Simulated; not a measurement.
# Magnetic state of 1 ML Co on W(001), 2 substrate layers from several starts

Does 1 ML Co on W(001), 2 substrate layers prefer parallel or opposed moments?

Program: an electronic-structure code. Level of theory: LDA; plane-wave spin-polarised DFT, collinear, PAW, self-consistent single point; PAW set soft_1. Results are calculated unless marked as measured.

Most raw output is cut from this account.

### Step 1. The structure

The cell holds 3 atoms: 2 W and 1 Co. Its edges and angles: a = 3.165 Å, b = 3.165 Å, c = 16.946 Å, α = 90.0°, β = 90.0°, γ = 90.0°. pseudomorphic film on the measured substrate lattice, hard-sphere layer spacings, unrelaxed, 14 A of vacuum. Vacuum lies along c.

### Step 2. Run 1 (ferro +)

The first start has every moment pointing the same way.

input.yaml

```yaml
crystal:
  lattice:
    - [3.16469, 0.0, 0.0]
    - [0.0, 3.16469, 0.0]
    - [0.0, 0.0, 16.945653]
  atoms:
    - { symbol: W, position: [0.0, 0.0, 0.413085] }
    - { symbol: W, position: [0.5, 0.5, 0.506463] }
    - { symbol: Co, position: [0.0, 0.0, 0.586915], spin: 2.0 }
magnetization:
  spin_polarized: true
kpoints:
  mp_grid: { grid: [14, 14, 1] }
hamiltonian:
  xc: lda
  pseudopotentials: { kind: paw, paw: { folder: soft_1 }, xc_functional: pbe }
scf:
  occupations: { method: fermi_dirac, width: 0.05 }
  lower_state_search: "off"
checkpoint:
  write: ground.run
  compress: false
  write_wavefunctions: false
  write_every: 100000
```

Started as:

```console
> dft run input.yaml --threads 4 --pin off --max-ram 8192MiB --backend cpu --events-out ev --progress --plain --runs-dir out
```

It took 22 s on 4 threads of Arm Neoverse V1, shared host; peak memory 0.57 GiB.

Site moment by atom:

```
atom  site moment (μB)
  W1             0.005
  W2            -0.027
 Co3             0.732
```

The run ends ferromagnetic, with moments up to 0.732 μB.

### Step 3. Run 2 (antiferro q=(1/2,1/2,0) +−)

Wavevectors q are in fractions of the reciprocal vectors of the first cell as typed.

Now an order with opposed moments, at the same cutoff and smearing.

This order needs a doubled cell of 6 atoms.

input.yaml, the sections that differ from step 2:

```yaml
crystal:
  lattice:
    - [6.32938, 0.0, 0.0]
    - [3.16469, 3.16469, 0.0]
    - [0.0, 0.0, 16.945653]
  atoms:
    - { symbol: W, position: [0.0, 0.0, 0.413085] }
    - { symbol: W, position: [0.5, 0.0, 0.413085] }
    - { symbol: W, position: [0.0, 0.5, 0.506463] }
    - { symbol: W, position: [0.5, 0.5, 0.506463] }
    - { symbol: Co, position: [0.0, 0.0, 0.586915], spin: 2.0 }
    - { symbol: Co, position: [0.5, 0.0, 0.586915], spin: -2.0 }
kpoints:
  mp_grid: { grid: [7, 14, 1] }
# magnetization, hamiltonian, scf, checkpoint: as in step 2
```

The job ended after 60 s (4 threads; peak memory 1 GiB).

Site moment by atom:

```
atom  site moment (μB)
  W1              0.17
  W2             -0.17
  W3              0.00
  W4              0.00
 Co5              1.39
 Co6             -1.39
```

The run ends antiferromagnetic, with moments up to 1.39 μB, 19.9 meV an atom below the first run in free energy.

### Step 4. Start 3: antiferro q=(0,1/2,0) +−

A self-consistent run from these starting moments shows which magnetic state they lead to.

This order needs a doubled cell of 6 atoms.

This run holds the same structure in another cell (a 6.329 → 3.165 Å, b 4.476 → 6.329 Å, γ 45.0 → 90.0°).

input.yaml, the sections that differ from step 3:

```yaml
crystal:
  lattice:
    - [3.16469, 0.0, 0.0]
    - [0.0, 6.32938, 0.0]
    - [0.0, 0.0, 16.945653]
  atoms:
    - { symbol: W, position: [0.0, 0.0, 0.413085] }
    - { symbol: W, position: [0.0, 0.5, 0.413085] }
    - { symbol: W, position: [0.5, 0.25, 0.506463] }
    - { symbol: W, position: [0.5, 0.75, 0.506463] }
    - { symbol: Co, position: [0.0, 0.0, 0.586915], spin: 2.0 }
    - { symbol: Co, position: [0.0, 0.5, 0.586915], spin: -2.0 }
kpoints:
  mp_grid: { grid: [14, 7, 1] }
# magnetization, hamiltonian, scf, checkpoint: as in step 3
```

It took 82 s on 4 threads; peak memory 1.2 GiB; 5.2 min of CPU time.

Site moment by atom:

```
atom  site moment (μB)
  W1              0.12
  W2             -0.12
  W3              0.00
  W4              0.00
 Co5              1.20
 Co6             -1.20
```

The run ends antiferromagnetic, with moments up to 1.20 μB, 9.97 meV an atom below the first run in free energy.

### Step 5. Energies of the orders

Lowest of the starts tried; no proof of the ground state. Ranking, by row:

```csv
typed order,final state,order kept,energy over the lowest (meV an atom),energy (meV a magnetic atom),largest moment (μB),net moment (μB a cell),atoms
"antiferro q=(1/2,1/2,0) +-",antiferromagnetic,yes,0,0,1.394,0,6
"antiferro q=(0,1/2,0) +-",antiferromagnetic,yes,9.913,29.74,1.198,0,6
ferro +,ferromagnetic,yes,19.89,59.66,0.732,0.693,3
```

### Step 6. Against a Heisenberg model

Couplings from a run on the lowest state (constrained moments), the nearest shells, then any above a tenth of the largest J:

```csv
pair,distance (Å),mean J (meV),range within the shell (meV)
Co–Co,3.16,-12.0,0
Co–Co,4.48,0.461,0
```

With E = −Σ J e·e over ordered pairs, summed pair by pair out to 6.33 Å, the orders cost (meV a magnetic atom):

| typed order | self-consistent | from the couplings |
| --- | --- | --- |
| antiferro q=(1/2,1/2,0) +- | 0.0 | 0.0 |
| antiferro q=(0,1/2,0) +- | 29.7 | 51.9 |
| ferro + | 59.7 | 96.4 |

### Step 7. Results

```json
{"lowest state found": "antiferromagnetic (typed antiferro q=(1/2,1/2,0) +−)", "largest site moment in that state": "1.39 μB", "net moment a cell in that state": "0 μB", "next state": "antiferromagnetic, 29.7 meV a magnetic atom higher"}
```

Of the runs that finished, the antiferromagnetic state from the start «antiferro q=(1/2,1/2,0) +−» lies lowest, with moments up to 1.39 μB, 30 meV a magnetic atom below the next, another antiferromagnetic state. The couplings rank the orders as the self-consistent runs do; the largest miss is 36.7 meV, on an order at 59.7 meV.

**Limits.** Only free energies at a smearing of 0.05 eV are compared; with states at the Fermi level the differences shift at zero width. Only 3 distinct collinear end states were compared; further patterns, canted and longer-period orders are not in the ranking. The program's own search for lower states was off in the run that this rests on.

[Logs and program files are shortened in this print: banners, set-up blocks, solver, clock and traceback lines can be left out without a mark of their own.]

[Logs are printed without paths, hosts, clocks, repeated set-up lines and the standing remarks that a program may print on its own settings, such as how far it seeks lower states.]

[Hosts, paths, dates, database ids (printed as entryN), source tags and the programs' standing remarks are cut or masked in the printed files.]

[Where a cell is said to come from a database of computed structures, the database is the Materials Project.]
